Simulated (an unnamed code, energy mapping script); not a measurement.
# CrBr2 in a distorted CdI2 structure: J from the energies of magnetic orders, part 2 of 2

How strongly do the moments of CrBr2 in a distorted CdI2 structure couple under PBE+U (4.55 eV)? The plan is to run several orders and fit a Heisenberg model.

PBE with U = 4.55 eV on Cr d, ortho-atomic projectors; plane waves, U on orthogonalised atomic orbitals unless named otherwise, collinear spin, no spin–orbit coupling.

So far. Step 9 (Order 6: compensated +−, cell C of 6 atoms): The run ends antiferromagnetic, 7.10 meV a magnetic atom below the parallel order of its cell. Step 10 (Order 7: parallel, cell D of 6 atoms): The run ends ferromagnetic. For each magnetic atom its energy differs from the parallel run of the first cell by 0.01 meV, an error that one common reference would have brought in.

**11. Order 8: compensated +−, cell D of 6 atoms**

This order reverses 0 of the 4 neighbours at 3.81 Å, 0 of the 2 neighbours at 3.98 Å and 2 of the 2 neighbours at 6.16 Å, counted for an average magnetic atom.

Input file input.yaml:

```yaml
crystal:
  lattice:
    - [3.80759586, -0.100960435, 0.05348657]
    - [1.816313193, 3.347982322, 0.05348657]
    - [0.176505476, 0.101907256, 12.31067544]
  atoms:
    - { symbol: Cr, position: [0.0, 0.0, 0.0], spin: 3.0 }
    - { symbol: Cr, position: [0.0, 0.0, 0.5], spin: -3.0 }
    - { symbol: Br, position: [0.675662671, 0.675662671, 0.122745924] }
    - { symbol: Br, position: [0.675662671, 0.675662671, 0.622745924] }
    - { symbol: Br, position: [0.324337329, 0.324337329, 0.377254076] }
    - { symbol: Br, position: [0.324337329, 0.324337329, 0.877254076] }
magnetization:
  spin_polarized: true
kpoints:
  mp_grid: { grid: [8, 8, 2] }
hamiltonian:
  xc: pbe
  hubbard:
    sites:
      - { species: Cr, l: d, u_eff: 4.55 }
      - { site: 0, l: d, u_eff: 4.55, starting_ns: [{ spin: up, occupation_matrix: cr1_major }, { spin: down, occupation_matrix: cr1_minor }] }
      - { site: 1, l: d, u_eff: 4.55, starting_ns: [{ spin: up, occupation_matrix: cr1_minor }, { spin: down, occupation_matrix: cr1_major }] }
    projectors: ortho-atomic
    occupation_matrices:
      cr1_major:
        matrix:
          - [0.994, -0.01, -0.006, -0.004, -0.007]
          - [-0.01, 0.651, -0.197, -0.138, -0.24]
          - [-0.006, -0.197, 0.879, -0.081, -0.138]
          - [-0.004, -0.138, -0.081, 0.939, -0.096]
          - [-0.007, -0.24, -0.138, -0.096, 0.828]
      cr1_minor:
        matrix:
          - [0.026, 0.005, 0.003, -0.001, -0.002]
          - [0.005, 0.092, 0.018, 0.014, 0.049]
          - [0.003, 0.018, 0.071, 0.033, 0.014]
          - [-0.001, 0.014, 0.033, 0.054, 0.006]
          - [-0.002, 0.049, 0.014, 0.006, 0.061]
scf:
  occupations: { method: fermi_dirac, width: 0.03 }
output:
  eigenvalues: true
```

The run is started by

```
$ dft run input.yaml --threads 4 --pin off --max-ram 8192MiB --backend cpu --events-out ev --progress --plain --runs-dir out
```

Run time: 19 s. Hardware: 4 threads of Arm Neoverse V1, shared host; peak memory 0.9 GiB.

The run ends antiferromagnetic, 0.62 meV a magnetic atom above the parallel order of its cell.

**12. Parallel start in cell E (6 atoms)**

This run holds the same structure in another cell (b 3.809 → 6.799 Å, c 12.312 → 7.148 Å, α 88.4 → 116.6°, β 88.4 → 102.6°, γ 63.0 → 93.0°).

Input file input.yaml:

```yaml
crystal:
  lattice:
    - [3.80759586, -0.100960435, 0.05348657]
    - [-0.174969474, 6.796925079, 0.05348657]
    - [-1.728060455, -3.297028694, 6.10185115]
  atoms:
    - { symbol: Cr, position: [0.0, 0.0, 0.0], spin: 3.0 }
    - { symbol: Cr, position: [0.5, 0.5, 0.0], spin: 3.0 }
    - { symbol: Br, position: [0.13623993, 0.46057726, 0.245491848] }
    - { symbol: Br, position: [0.63623993, 0.96057726, 0.245491848] }
    - { symbol: Br, position: [0.86376007, 0.53942274, 0.754508152] }
    - { symbol: Br, position: [0.36376007, 0.03942274, 0.754508152] }
magnetization:
  spin_polarized: true
kpoints:
  mp_grid: { grid: [7, 5, 4] }
hamiltonian:
  xc: pbe
  hubbard:
    sites:
      - { species: Cr, l: d, u_eff: 4.55 }
      - { site: 0, l: d, u_eff: 4.55, starting_ns: [{ spin: up, occupation_matrix: cr1_major }, { spin: down, occupation_matrix: cr1_minor }] }
      - { site: 1, l: d, u_eff: 4.55, starting_ns: [{ spin: up, occupation_matrix: cr1_major }, { spin: down, occupation_matrix: cr1_minor }] }
    projectors: ortho-atomic
    occupation_matrices:
      cr1_major:
        matrix:
          - [0.994, -0.01, -0.006, -0.004, -0.007]
          - [-0.01, 0.651, -0.197, -0.138, -0.24]
          - [-0.006, -0.197, 0.879, -0.081, -0.138]
          - [-0.004, -0.138, -0.081, 0.939, -0.096]
          - [-0.007, -0.24, -0.138, -0.096, 0.828]
      cr1_minor:
        matrix:
          - [0.026, 0.005, 0.003, -0.001, -0.002]
          - [0.005, 0.092, 0.018, 0.014, 0.049]
          - [0.003, 0.018, 0.071, 0.033, 0.014]
          - [-0.001, 0.014, 0.033, 0.054, 0.006]
          - [-0.002, 0.049, 0.014, 0.006, 0.061]
scf:
  occupations: { method: fermi_dirac, width: 0.03 }
output:
  eigenvalues: true
```

Elapsed: 33 s, on 4 threads; peak memory 0.99 GiB.

The run ends ferromagnetic. For each magnetic atom its energy differs from the parallel run of the first cell by 0.03 meV, an error that one common reference would have brought in.

**13. Run 10 (compensated +−; cell E, 6 atoms)**

This order reverses 2 of the 4 neighbours at 3.81 Å, 2 of the 2 neighbours at 3.98 Å and 2 of the 2 neighbours at 6.16 Å, counted for an average magnetic atom.

input.yaml: that of step 12 with these lines changed.

```diff
@@ -7,3 +7,3 @@
     - { symbol: Cr, position: [0.0, 0.0, 0.0], spin: 3.0 }
-    - { symbol: Cr, position: [0.5, 0.5, 0.0], spin: 3.0 }
+    - { symbol: Cr, position: [0.5, 0.5, 0.0], spin: -3.0 }
     - { symbol: Br, position: [0.13623993, 0.46057726, 0.245491848] }
@@ -22,3 +22,3 @@
       - { site: 0, l: d, u_eff: 4.55, starting_ns: [{ spin: up, occupation_matrix: cr1_major }, { spin: down, occupation_matrix: cr1_minor }] }
-      - { site: 1, l: d, u_eff: 4.55, starting_ns: [{ spin: up, occupation_matrix: cr1_major }, { spin: down, occupation_matrix: cr1_minor }] }
+      - { site: 1, l: d, u_eff: 4.55, starting_ns: [{ spin: up, occupation_matrix: cr1_minor }, { spin: down, occupation_matrix: cr1_major }] }
     projectors: ortho-atomic
```

Elapsed: 33 s, on 4 threads; peak memory 1 GiB; 2.1 min of CPU time.

The run ends antiferromagnetic, 4.74 meV a magnetic atom above the parallel order of its cell.

**14. The fit**

Each energy difference is a sum of couplings weighted by the pairs that the order reverses. A few near shells are fitted to the differences by least squares. Energies are those extrapolated to zero occupation width, not the free energies F.

The orders side by side; each is measured from the parallel order in the same cell and on the same mesh:

| order | atoms | energy (meV a magnetic atom) | moments (μB) | moments kept as typed | opposed neighbours at 3.81, 3.98, 6.16 Å |
| --- | --- | --- | --- | --- | --- |
| parallel in cell A | 6 | 0.00 | 3.61 | yes | 0, 0, 0 |
| compensated +− in cell A | 6 | -6.20 | 3.60 | yes | 4, 0, 0 |
| parallel in cell B | 6 | 0.00 | 3.61 | yes | 0, 0, 0 |
| compensated +− in cell B | 6 | 4.60 | 3.60 | yes | 2, 2, 0 |
| parallel in cell C | 6 | 0.00 | 3.61 | yes | 0, 0, 0 |
| compensated +− in cell C | 6 | -7.10 | 3.60 | yes | 4, 0, 2 |
| parallel in cell D | 6 | 0.00 | 3.61 | yes | 0, 0, 0 |
| compensated +− in cell D | 6 | 0.62 | 3.61 | yes | 0, 0, 2 |
| parallel in cell E | 6 | 0.00 | 3.61 | yes | 0, 0, 0 |
| compensated +− in cell E | 6 | 4.74 | 3.60 | yes | 2, 2, 2 |

Fitted to E = −Σ J e·e over ordered pairs of unit vectors (J > 0 favours parallel moments):

| pair | distance (Å) | neighbours | J (meV) |
| --- | --- | --- | --- |
| Cr–Cr | 3.81 | 4 | -0.873 |
| Cr–Cr | 3.98 | 2 | 1.96 |
| Cr–Cr | 6.16 | 2 | -0.0159 |
| Cr–Cr | 7.15 | 4 | 0.0915 |

These orders cannot tell some unfitted shells from fitted ones: the value at 3.81 Å holds J(3.81) + J(6.80), the value at 3.98 Å holds J(3.98) + J(6.49) and the value at 7.15 Å holds J(7.15) + J(9.24); other unfitted shells add to the values wholly or in part. No temperature is drawn.

Adding the shell at 7.33 Å gives -0.87, 2.0, -8.2e-5, 0.11 and -0.017 meV, an exact solve that tests nothing.

**15. Summary of results**

```
lowest order tried                                              : compensated +− in cell C
largest fitted value (a combination of shells), Cr–Cr at 3.98 Å : 1.96 meV
```

Of the orders tried, CrBr2 in a distorted CdI2 structure prefers the order “compensated +− in cell C” under PBE+U (4.55 eV), with 4 of 4 neighbours at 3.81 Å, 0 of 2 neighbours at 3.98 Å and 2 of 2 neighbours at 6.16 Å opposed. The largest fitted value is 2.0 meV, at 3.98 Å. It is a combination of shells that these orders cannot split, so neither its size nor its sign can be laid on that pair alone. The orders also reverse pairs at 6.49, 6.80 and 7.33 Å, which are not fitted, so the fitted values hold their part too. No fitted order reverses the pairs at 7.62 and 7.97 Å, so their coupling is unknown and is set to zero in the model. With 5 differences for 4 couplings the fit misses by 0.10 meV at most, a small part of the spread. In the fitted orders moments change by up to 0.38 % against the parallel run of the same cell, so their size stays put. With a near shell that the orders cannot separate, no temperature is given. The program narrowed the symmetry for the carried occupation matrices. Where that marks an ordered orbital filling, bonds of one length need not share one coupling; each fitted J is a mean over the bonds that the orders reverse. The cell was built from a prototype and relaxed; a distortion that needs a larger cell, or another structure that the compound may prefer, is not captured.

[Logs and program files are shortened in this print: banners, set-up blocks, solver, clock and traceback lines can be left out without a mark of their own.]

[Logs are printed without paths, hosts, clocks, repeated set-up lines and the standing remarks that a program may print on its own settings, such as how far it seeks lower states.]

[Hosts, paths, dates, database ids (printed as entryN), source tags and the programs' standing remarks are cut or masked in the printed files.]

[Where a cell is said to come from a database of computed structures, the database is the Materials Project.]
